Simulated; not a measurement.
## Mg2C (model cell, started as cuprite), mode at Γ of 54.6i cm⁻¹, pattern of space group no. 102: energy from the parent against largest atomic shift, fitted and tested on a withheld row

System: Mg2C (model cell, started as cuprite), mode at Γ of 54.6i cm⁻¹, pattern of space group no. 102, 2 C and 4 Mg in the cell. Cell as run: a = 4.839, b = 4.839, c = 4.839 Å, angles 90.0, 90.0, 90.0°, 6 atoms. From the study “Mg2C (model cell, started as cuprite): following an unstable mode”.

Method: DFT PBE, scalar-relativistic, plane waves, PAW. Settings shared by all rows: cutoff 420 eV, 6×6×6 k-mesh, Methfessel-Paxton occupations, smearing width 0.15 eV. How so shallow a well moves with the k mesh was not tested. Each path keeps the symmetry of its pattern, so a lower phase may lie along a pattern not tried. The volume moved by more than a tenth on the k mesh of the start, so the energy gain is rough. The starting cell was built on a prototype and not taken from a measurement, so the phase need not exist.

Computed values, one withheld:

```
largest atomic shift (Å)  energy from the parent (meV/atom)
                       0                               0.00
                    0.04                              -0.13
                    0.08                              -0.45
                    0.14                                  ?
                    0.22                               1.23
                    0.32                              14.42
```

**Question.** Choose a law, fit it, and give the withheld energy from the parent (largest atomic shift = 0.14 Å).

**Law.** Measured from the parent, where it is zero, the energy is expanded in even powers of the amplitude, as for a mode whose two signs are alike. In symbols, E = c2 u² + c4 u⁴ + c6 u⁶, with energy from the parent in meV/atom.

**Fit.** Least squares on 4 rows gives c2 = -85.3298, c4 = 2359.4 and c6 = -1473.7.

```
largest atomic shift (Å)  computed     fit  computed − fit
                    0.04     -0.13  -0.130           0.000
                    0.08     -0.45  -0.450           0.000
                    0.22      1.23   1.230           0.000
                    0.32     14.42  14.420           0.000
```

The quadratic term is negative, so the parent is unstable along this mode; the fit's minimum lies at u = 0.136 Å, 0.78 meV/atom down.

**Prediction.** At largest atomic shift = 0.14 Å the law predicts -0.777 meV/atom. The computed value is -0.78 meV/atom, within one unit of its last digit of the prediction. The row lies between fitted rows, so this is an interpolation.

Wall times in the study that this comes from, which may hold more runs than are used here (PBE, Mg2C, 6 atoms, cutoff 420 eV), all on 8 threads of Arm Neoverse V1, shared host:

| run | k-mesh | q-mesh | runs | wall time |
| --- | --- | --- | --- | --- |
| SCF | 4×4×4 | – | 1 | 0.94 s |
| cell relaxation | 4×4×4 | – | 1 | 2 s |
| cell relaxation | 6×6×6 | – | 2 | 2.1 to 3 s each |
| DFPT phonons | 6×6×6 | 2×2×2 | 1 | 45 s |
| SCF | 6×6×6 | – | 6 | 1.1 to 1.6 s each |

[Logs are printed without paths, hosts, clocks, repeated set-up lines and the standing remarks that a program may print on its own settings, such as how far it seeks lower states.]

[Hosts, paths, dates, database ids (printed as entryN), source tags and the programs' standing remarks are cut or masked in the printed files.]
